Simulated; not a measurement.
# Changing one interface of Al/LiH/Al, part 6 of 6

The clean Al/LiH/Al junction against two with a changed interface. Both electrodes are Al fcc(111); the barrier is LiH rock salt(111) (H and H faces). In the first transport cell, after relaxation, the nearest pair of electrode and barrier is Al–H at 2.28 Å, at a slant, at the lower face and Al–H at 2.28 Å, at a slant, at the upper one. Added layers are forced onto the same net, whatever their own spacing. All share a net of side 2.835 Å, which strains the lower electrode by -0.8 % and the barrier by +0.0 %, against typed lattice constants near PBE's. The first steps treat the bulk electrodes alone.

PBE DFT, plane waves, PAW files (the session's first sound run).

So far, transmission at the Fermi level (a spin, zone mean): step 4 (transmission over a wide range of energy, inserted clean, atomic planes in the …) 0.00349; step 5 (conductance, inserted clean, atomic planes in the barrier 9) 0.00383; step 7 (T(E) of the junction, inserted 1 monolayer of W at the left face, gap between …) 0.00868; step 8 (conductance on a fine mesh, inserted 1 monolayer of W at the left face, gap …) 0.00995.

## Step 9: Relaxing the interfaces, 18 atoms, inserted 1 monolayer of V at the left face

This step: PBE DFT, plane waves, PAW files.

System of this step: Al/1 monolayer of V/LiH/Al. The cell holds 18 atoms: 8 Al, 1 V, 5 H and 4 Li. Its edges and angles: a = 2.835 Å, b = 2.835 Å, c = 43.791 Å, α = 90.0°, β = 90.0°, γ = 120.0°. Vacuum lies along c.

The new interface needs a relaxation of its own, since bond lengths at the faces set the dipole and the overlap. A short slab in vacuum serves: only the barrier and the layers next to it are taken over, and later cells can add or drop layers in the barrier's middle. The dipole correction removes the field that unlike faces would set up across the vacuum.

Contents of input.yaml:

```yaml
crystal:
  lattice:
    - [2.835, 0.0, 0.0]
    - [-1.4175, 2.4551820197, 0.0]
    - [0.0, 0.0, 43.7906926224]
  atoms:
    - { symbol: Al, position: [0.0, 0.0, 0.1826872224] }
    - { symbol: Al, position: [0.33333333, 0.66666667, 0.2362352264] }
    - { symbol: Al, position: [0.66666667, 0.33333333, 0.2897832304] }
    - { symbol: Al, position: [0.0, 0.0, 0.3433312344] }
    - { symbol: V, position: [0.33333333, 0.66666667, 0.3949273636] }
    - { symbol: H, position: [0.66666667, 0.33333333, 0.4200468567] }
    - { symbol: Li, position: [0.0, 0.0, 0.4464846587] }
    - { symbol: H, position: [0.33333333, 0.66666667, 0.4729224607] }
    - { symbol: Li, position: [0.66666667, 0.33333333, 0.4993602627] }
    - { symbol: H, position: [0.0, 0.0, 0.5257980646] }
    - { symbol: Li, position: [0.33333333, 0.66666667, 0.5522358666] }
    - { symbol: H, position: [0.66666667, 0.33333333, 0.5786736686] }
    - { symbol: Li, position: [0.0, 0.0, 0.6051114706] }
    - { symbol: H, position: [0.33333333, 0.66666667, 0.6315492726] }
    - { symbol: Al, position: [0.66666667, 0.33333333, 0.6566687656] }
    - { symbol: Al, position: [0.0, 0.0, 0.7102167696] }
    - { symbol: Al, position: [0.33333333, 0.66666667, 0.7637647736] }
    - { symbol: Al, position: [0.66666667, 0.33333333, 0.8173127776] }
kpoints:
  mp_grid: { grid: [12, 12, 1] }
scf:
  occupations: { method: fermi_dirac, width: 0.1 }
  max_iter: 150
hamiltonian:
  xc: pbe
efield:
  axis: 3
  dipole_correction: true
relax:
  f_tol: 0.04
  max_steps: 60
output:
  forces: true
```

Started as:

```sh
$ dft run input.yaml --threads 4 --pin off --max-ram 10240MiB --backend cpu --events-out ev --progress --plain --runs-dir out
```

Numbers of over 12 decimals in the logs are rounded to 6 here.

The log of the run:

```text
[...]
Crystal: 18 atoms, lattice volume = 304.803 Å³
Basis set: ecut = 420 eV, 5979 PW (Γ), exchange–correlation on 40×40×600 points (8 copies of the dense FFT grid, shifted against one another)
Bands: 45, of which v1, the nominal top of the filled ones, is band 27 counted from 1 (26 counted from 0)
Symmetry: 6 space group operations
[...]
- { symbol: H, position: [0.666667, 0.333333, 0.574812] }
    - { symbol: Li, position: [-6.25972732250137e-19, 0, 0.604016] }
    - { symbol: H, position: [0.333333, 0.666667, 0.627081] }
    - { symbol: Al, position: [0.666667, 0.333333, 0.667727] }
    - { symbol: Al, position: [6.82662431078434e-18, 0, 0.722159] }
    - { symbol: Al, position: [0.333333, 0.666667, 0.775270] }
    - { symbol: Al, position: [0.666667, 0.333333, 0.828881] }
[key lines of the parts left out:]
SCF converged after 3 iterations
Free energy (F): -8112.531175 eV
Fermi energy:    3.653689 eV
Dipole field:    D = 0.002689 V/Å  (p = 0.004530 e·Å, saw-weighted, corrected)
Work function:   Φ+ = 3.9709 eV   Φ− = 4.0886 eV
```

Elapsed: 33 s, on 4 threads of Arm Neoverse V1, shared host; peak memory 0.68 GiB.

This run has no spin polarisation, although V can carry a moment.

Step by step:

| step | energy less that of the first step (eV) | largest force component (eV/Å) |
| --- | --- | --- |
| 1 | 0.0000 | 0.9229 |
| 2 | -0.2214 | 0.7367 |
| 3 | -0.3094 | 0.1703 |
| 4 | -0.3458 | 0.1001 |
| 5 | -0.3554 | 0.0801 |
| 6 | -0.3568 | 0.0248 |
| 7 | -0.3568 | 0.0249 |

Forces are held to the 6 operations that the run works with; a distortion that breaks them can't arise in this run.

The atoms that moved most (Å):

| atom | dx | dy | dz | length |
| --- | --- | --- | --- | --- |
| Al16 | 0.000 | 0.000 | 0.523 | 0.523 |
| Al18 | 0.000 | 0.000 | 0.507 | 0.507 |
| Al17 | 0.000 | 0.000 | 0.504 | 0.504 |
| Al15 | 0.000 | 0.000 | 0.484 | 0.484 |
| H6 | 0.000 | 0.000 | -0.400 | 0.400 |
| V5 | 0.000 | 0.000 | -0.253 | 0.253 |
| H14 | 0.000 | 0.000 | -0.196 | 0.196 |
| H8 | 0.000 | 0.000 | -0.193 | 0.193 |

The largest force component on a free atom ends at 0.025 eV/Å. At one or more of this run's solves the program warned of density in the dipole ramp over its bound, where dipole, forces and levels can be off.

## Step 10: T(E) of the junction, inserted 1 monolayer of V at the left face, gap between the electrodes 14.3 Å

This step: PBE DFT, plane waves, PAW files; ballistic transmission by layer matching between semi-infinite leads.

System of this step: Al/1 monolayer of V/LiH/Al. The cell holds 26 atoms: 16 Al, 1 V, 5 H and 4 Li. Its edges and angles: a = 2.835 Å, b = 2.835 Å, c = 61.084 Å, α = 90.0°, β = 90.0°, γ = 120.0°. Regions: left electrode, 8 atoms (8 Al); barrier, 10 atoms (1 V, 5 H and 4 Li); right electrode, 8 atoms (8 Al). Vacuum lies along c.

A wide window again for the changed junction, to set beside the clean one.

Contents of input.yaml:

```yaml
crystal:
  lattice:
    - [2.835, 0.0, 0.0]
    - [-1.4175, 2.4551820197, 0.0]
    - [0.0, 0.0, 61.084126874]
  atoms:
    - { symbol: Al, position: [0.66666667, 0.33333333, 0.1145960556] }
    - { symbol: Al, position: [0.0, 0.0, 0.152841287] }
    - { symbol: Al, position: [0.33333333, 0.66666667, 0.1910865184] }
    - { symbol: Al, position: [0.66666667, 0.33333333, 0.2293317498] }
    - { symbol: Al, position: [0.0, 0.0, 0.2675769812] }
    - { symbol: Al, position: [0.33333333, 0.66666667, 0.3058222125] }
    - { symbol: Al, position: [0.66666667, 0.33333333, 0.3440674439] }
    - { symbol: Al, position: [0.0, 0.0, 0.3827652335] }
    - { symbol: V, position: [0.33333333, 0.66666667, 0.4171955094] }
    - { symbol: H, position: [0.66666667, 0.33333333, 0.4327947111] }
    - { symbol: Li, position: [0.0, 0.0, 0.4574209791] }
    - { symbol: H, position: [0.33333333, 0.66666667, 0.4740963782] }
    - { symbol: Li, position: [0.66666667, 0.33333333, 0.4954099954] }
    - { symbol: H, position: [0.0, 0.0, 0.5123197952] }
    - { symbol: Li, position: [0.33333333, 0.66666667, 0.533286031] }
    - { symbol: H, position: [0.66666667, 0.33333333, 0.5503005546] }
    - { symbol: Li, position: [0.0, 0.0, 0.5712370801] }
    - { symbol: H, position: [0.33333333, 0.66666667, 0.587772018] }
    - { symbol: Al, position: [0.66666667, 0.33333333, 0.6169109987] }
    - { symbol: Al, position: [0.0, 0.0, 0.6559325561] }
    - { symbol: Al, position: [0.33333333, 0.66666667, 0.6941777875] }
    - { symbol: Al, position: [0.66666667, 0.33333333, 0.7324230188] }
    - { symbol: Al, position: [0.0, 0.0, 0.7706682502] }
    - { symbol: Al, position: [0.33333333, 0.66666667, 0.8089134816] }
    - { symbol: Al, position: [0.66666667, 0.33333333, 0.847158713] }
    - { symbol: Al, position: [0.0, 0.0, 0.8854039444] }
kpoints:
  mp_grid: { grid: [12, 12, 1] }
scf:
  occupations: { method: fermi_dirac, width: 0.1 }
  max_iter: 150
hamiltonian:
  xc: pbe
output:
  transmission:
    kmesh: [18, 18]
    e_range: [-2, 3]
    de: 0.1
    leads: [[3, 4], [22, 23]]
  dos: { projected: true, e_range: [-6, 5], de: 0.05 }
  write_potential: true
  write_density: true
  volumetric_format: npy
```

The log of the run:

```text
[...]
Crystal: 26 atoms, lattice volume = 425.172 Å³
Basis set: ecut = 420 eV, 8377 PW (Γ)
Bands: 65, of which v1, the nominal top of the filled ones, is band 39 counted from 1 (38 counted from 0)
Symmetry: 6 space group operations
[...]
k-points: 19 of 144 (time reversal used)
[...]
--- Transmission ---
  basis      : 61 plane waves across, 44 finite elements along
  points     : 37, standing for a mesh of 18 x 18
[...]
channels       : 1.336420e0 a spin
[...]
slowest decay  : 0.1087 /Å at (0.3333, 0.3333)
[...]
channels       : 1.336420e0 a spin
[...]
slowest decay  : 0.1095 /Å at (0.3333, 0.3333)
  junction   : crystal 0 to crystal 1, 14.48 to 45.21 Å
    transmission   : 5.754961e-3 a spin
[...]
[key lines of the parts left out:]
SCF converged after 8 iterations
Free energy (F): -12412.623297 eV
Fermi energy:    5.162338 eV
```

The job ended after 60 s (4 threads; peak memory 1.2 GiB).

One spin. The transmission, zone mean by energy, zero at the Fermi level:

energy (eV), transmission, zone mean and a bar:
```
    -2.00      0.001 
    -1.90      0.002 
    -1.70      0.002 
    -1.60      0.003 
    -1.50      0.003 
    -1.30      0.003 
    -1.20      0.003 
    -1.10      0.002 
    -0.90      0.002 
    -0.80      0.003 
    -0.60      0.002 
    -0.50      0.002 
    -0.40      0.002 
    -0.20      0.004 
    -0.10      0.004 
     0.00      0.006 
     0.20      0.012 #
     0.30      0.015 #
     0.40      0.015 #
     0.60      0.016 #
     0.70      0.013 #
     0.80      0.019 ##
     1.00      0.054 #####
     1.10      0.050 #####
     1.20      0.051 #####
     1.40      0.074 #######
     1.50      0.084 ########
     1.60      0.116 ###########
     1.80      0.153 ##############
     1.90      0.158 ###############
     2.00      0.166 ################
     2.10      0.145 ##############
     2.20      0.128 ############
     2.30      0.145 ##############
     2.50      0.235 ######################
     2.60      0.244 #######################
     2.70      0.271 ##########################
     2.80      0.317 ##############################
     2.90      0.314 ##############################
     3.00      0.301 ############################
```

At the Fermi level the transmission is 0.0058, as a zone mean for one spin on this coarse mesh. In the worse lead the potential repeats within 12 meV, which the program lets pass.

## Step 11: Conductance on a fine mesh, inserted 1 monolayer of V at the left face, gap between the electrodes 14.3 Å

The conductance of the changed junction, on the mesh and energies of the first conductance run.

Edit input.yaml of step 10 so:

```diff
@@ -41,9 +41,5 @@
   transmission:
-    kmesh: [18, 18]
-    e_range: [-2, 3]
-    de: 0.1
+    kmesh: [36, 36]
+    e_range: [-0.26, 0.27]
+    de: 0.0375
     leads: [[3, 4], [22, 23]]
-  dos: { projected: true, e_range: [-6, 5], de: 0.05 }
-  write_potential: true
-  write_density: true
-  volumetric_format: npy
```

The log of the run:

```text
[...]
Crystal: 26 atoms, lattice volume = 425.172 Å³
Basis set: ecut = 420 eV, 8377 PW (Γ)
Bands: 65, of which v1, the nominal top of the filled ones, is band 39 counted from 1 (38 counted from 0)
Symmetry: 6 space group operations
[...]
k-points: 19 of 144 (time reversal used)
[...]
channels       : 1.315586e0 a spin
[...]
slowest decay  : 0.0742 /Å at (0.3333, 0.3056)
[...]
filled         : 60.5 meV under the level at which it is neutral
    channels       : 1.306327e0 a spin
[...]
slowest decay  : 0.0764 /Å at (0.3333, 0.3056)
  junction   : crystal 0 to crystal 1, 14.48 to 45.21 Å
    transmission   : 6.411484e-3 a spin
[...]
resistance     : 1.3872e-1 Ω µm² beyond half of each lead's own
[key lines of the parts left out:]
SCF converged after 8 iterations
Free energy (F): -12412.623297 eV
Fermi energy:    5.162338 eV
```

Wall time 86 s (4 threads); peak memory 1.1 GiB.

One spin. Transmission, zone mean against energy, zero at the Fermi level:

| energy (eV) | transmission, zone mean |
| --- | --- |
| -0.260 | 0.00279 |
| -0.223 | 0.00305 |
| -0.185 | 0.00355 |
| -0.147 | 0.00389 |
| -0.110 | 0.00612 |
| -0.072 | 0.00487 |
| -0.035 | 0.00575 |
| 0.003 | 0.00641 |
| 0.040 | 0.00729 |
| 0.077 | 0.00799 |
| 0.115 | 0.00905 |
| 0.152 | 0.0102 |
| 0.190 | 0.0112 |
| 0.228 | 0.0124 |
| 0.265 | 0.0135 |

G = 7.2e12 S/m² (1/G = 0.139 Ω µm²), 1.6 times the clean junction. The largest error estimate is 20 %, from the leads' distance from neutrality. In the worse lead the potential repeats within 12 meV, which the program lets pass, though it still puts 14 % of error on the junction's conductance through them.

## Step 12: The runs side by side

This step: Conductance with and without an inserted layer.

No new run: the results side by side.

Ladder, by row:

| level | run | G (S/m²) | resistance beyond half of each lead's own (Ω µm²) | core seconds |
| --- | --- | --- | --- | --- |
| clean | converged | 4.62e12 | 0.2156 | 265.9 |
| 1 monolayer of W at the left face | converged | 1.11e13 | 0.08952 | 322.2 |
| 1 monolayer of V at the left face | converged | 7.17e12 | 0.1387 | 315.1 |

## Step 13: The same cell, other settings

This step: PBE DFT, plane waves, PAW files; ballistic transmission by layer matching between semi-infinite leads; changed: basis.ecutwfc = "40 Ry/bohr".

System of this step: Al/LiH/Al. The cell holds 25 atoms: 16 Al, 5 H and 4 Li. Its edges and angles: a = 2.835 Å, b = 2.835 Å, c = 59.223 Å, α = 90.0°, β = 90.0°, γ = 120.0°. Regions: left electrode, 8 atoms (8 Al); barrier, 9 atoms (5 H and 4 Li); right electrode, 8 atoms (8 Al). Vacuum lies along c.

This run repeats an earlier one, its twin (the spectrum run, 9 atomic planes between the electrodes, clean), with one setting changed (basis.ecutwfc; files written aside). The setting was drawn as a possible misstep, on purpose. Where the input is shown as a difference, that is against the step before, not the twin.

Contents of input.yaml:

```yaml
crystal:
  lattice:
    - [2.835, 0.0, 0.0]
    - [-1.4175, 2.4551820197, 0.0]
    - [0.0, 0.0, 59.2225938257]
  atoms:
    - { symbol: Al, position: [0.66666667, 0.33333333, 0.1181981326] }
    - { symbol: Al, position: [0.0, 0.0, 0.1576455194] }
    - { symbol: Al, position: [0.33333333, 0.66666667, 0.1970929062] }
    - { symbol: Al, position: [0.66666667, 0.33333333, 0.2365402931] }
    - { symbol: Al, position: [0.0, 0.0, 0.2759876799] }
    - { symbol: Al, position: [0.33333333, 0.66666667, 0.3154350667] }
    - { symbol: Al, position: [0.66666667, 0.33333333, 0.3548824535] }
    - { symbol: Al, position: [0.0, 0.0, 0.3951225546] }
    - { symbol: H, position: [0.33333333, 0.66666667, 0.4220184073] }
    - { symbol: Li, position: [0.66666667, 0.33333333, 0.4413567952] }
    - { symbol: H, position: [0.0, 0.0, 0.4609438971] }
    - { symbol: Li, position: [0.33333333, 0.66666667, 0.480488377] }
    - { symbol: H, position: [0.66666667, 0.33333333, 0.5000000515] }
    - { symbol: Li, position: [0.0, 0.0, 0.5195118014] }
    - { symbol: H, position: [0.33333333, 0.66666667, 0.5390562615] }
    - { symbol: Li, position: [0.66666667, 0.33333333, 0.5586433983] }
    - { symbol: H, position: [0.0, 0.0, 0.5779817677] }
    - { symbol: Al, position: [0.33333333, 0.66666667, 0.6048776987] }
    - { symbol: Al, position: [0.66666667, 0.33333333, 0.6451175465] }
    - { symbol: Al, position: [0.0, 0.0, 0.6845649333] }
    - { symbol: Al, position: [0.33333333, 0.66666667, 0.7240123201] }
    - { symbol: Al, position: [0.66666667, 0.33333333, 0.7634597069] }
    - { symbol: Al, position: [0.0, 0.0, 0.8029070938] }
    - { symbol: Al, position: [0.33333333, 0.66666667, 0.8423544806] }
    - { symbol: Al, position: [0.66666667, 0.33333333, 0.8818018674] }
kpoints:
  mp_grid: { grid: [12, 12, 1] }
scf:
  occupations: { method: fermi_dirac, width: 0.1 }
  max_iter: 150
hamiltonian:
  xc: pbe
output:
  transmission:
    kmesh: [18, 18]
    e_range: [-2.5, 2.5]
    de: 0.1
    leads: [[3, 4], [21, 22]]
  dos: { projected: true, e_range: [-6, 5], de: 0.05 }
  write_potential: true
  write_density: true
  volumetric_format: npy
basis:
  ecutwfc: "40 Ry/bohr"
```

The log of the run:

```text
Error: YAML parse error: error: line 50 column 12: unknown unit factor `Ry/bohr`
  --> <input>:50:12
   |
48 |   volumetric_format: npy
49 | basis:
50 |   ecutwfc: "40 Ry/bohr"
   |            ^ unknown unit factor `Ry/bohr`
```

It took 0.02 s on 4 threads; peak memory 0.016 GiB.

The input was rejected at the start.

The program's message: “Error: YAML parse error: error: line 50 column 12: unknown unit factor `Ry/bohr`”

The change that led to it: basis.ecutwfc = "40 Ry/bohr".

## Step 14: Results

```json
{
  "conductance, clean": "4.6e12 S/m²",
  "conductance, 1 monolayer of W at the left face": "1.1e13 S/m²",
  "conductance, 1 monolayer of V at the left face": "7.2e12 S/m²"
}
```

With 1 monolayer of W at the left face the conductance is 2.4 times that of the clean junction. With 1 monolayer of V at the left face the conductance is 1.6 times that of the clean junction. The program's largest error estimate on these conductances is 28 %, from the leads' potential steps, in the run that gave 4.6e12 S/m². No spin-orbit coupling, phonons, disorder or image charges enter; the interfaces are ordered, one cell wide and lattice-matched by strain. Semilocal gaps are too small, which can bring a band edge of the barrier nearer to the Fermi level than it is.

[Logs are printed without paths, hosts, clocks, repeated set-up lines and the standing remarks that a program may print on its own settings, such as how far it seeks lower states.]

[Hosts, paths, dates, database ids (printed as entryN), source tags and the programs' standing remarks are cut or masked in the printed files.]
